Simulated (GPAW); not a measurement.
## Mo chain with a Pd atom bridging one bond: current against bias, fitted and tested on a withheld row

System: Mo chain with a Pd atom bridging one bond, 14 Mo and 1 Pd in the cell. Cell as run: a = 9.000, b = 9.000, c = 31.700 Å, angles 90.0, 90.0, 90.0°, 15 atoms. From the study “A Mo chain with a Pd atom bridging one bond: transmission at several levels”.

Method: GPAW LCAO, PAW setups; Landauer transmission from Green's functions with principal layers (ASE), zero bias; GPAW LCAO, PAW setups; Landauer transmission from Green's functions with principal layers (ASE), zero bias (GPAW 26.7.0). Settings shared by all rows: DZP basis, PBE, grid spacing 0.2 Å, smearing width 0.1 eV, energies (-2, 2, 0.05) eV, broadening 0.0001 eV, 1×1×3 SCF mesh, 10 k-points along the leads, period 11.25 Å, temperature 300 K. The geometry was built from estimated bond lengths and not relaxed, so the numbers describe this model structure. The run had no spin polarisation, so a magnetic state, which chains and small molecules with open shells often have, wasn't tested. The currents use the zero-bias T(E) throughout, which holds only while the bias is small against the distance to the nearest feature.

Current through one cell, from the zero-bias transmission. not self-consistent under bias; the bias window is split evenly.

The table, with one value held back:

| bias (V) | current (μA) |
| --- | --- |
| 0.1 | 35.2 |
| 0.2 | 70.4 |
| 0.5 | ? |
| 1 | 342.6 |
| 1.5 | 494.9 |
| 2 | 631.3 |

Q: What current should the row at bias = 0.5 V hold? Fit a suitable law to the other rows.

**Law.** With a transmission fixed at zero bias and a window split evenly, the current is odd in the bias: the first term is the conductance and the next ones follow the change of the transmission across the window. In symbols, I = c1 V + c3 V³ + c5 V⁵, with current in μA.

**Fit.** Least squares on 5 rows gives c1 = 353.738, c3 = -11.885 and c5 = 0.59031.

| bias (V) | computed | fit | computed − fit |
| --- | --- | --- | --- |
| 0.1 | 35.2 | 35.36 | -0.16 |
| 0.2 | 70.4 | 70.65 | -0.25 |
| 1 | 342.6 | 342.44 | 0.16 |
| 1.5 | 494.9 | 494.98 | -0.08 |
| 2 | 631.3 | 631.29 | 0.01 |

In this fit the linear term is a conductance of 4.57 G₀ (G₀ = 77.48 μS).

**Prediction.** At bias = 0.5 V the law predicts 175.40 μA. The computed value is 175.0 μA, 0.40 below the prediction (0.2 % of it). The row lies between fitted rows, so this is an interpolation. The miss is 2.6 times the rms residual of the fit, 0.16.

Run time: 7.4 min on 1 thread of Arm Neoverse N1, shared host (GPAW, transmission, PBE, LCAO, Mo14Pd, 15 atoms, k-mesh 1×1×3, basis dzp, transverse mesh 1×1).

[Hosts, paths, dates, database ids (printed as entryN), source tags and the programs' standing remarks are cut or masked in the printed files.]
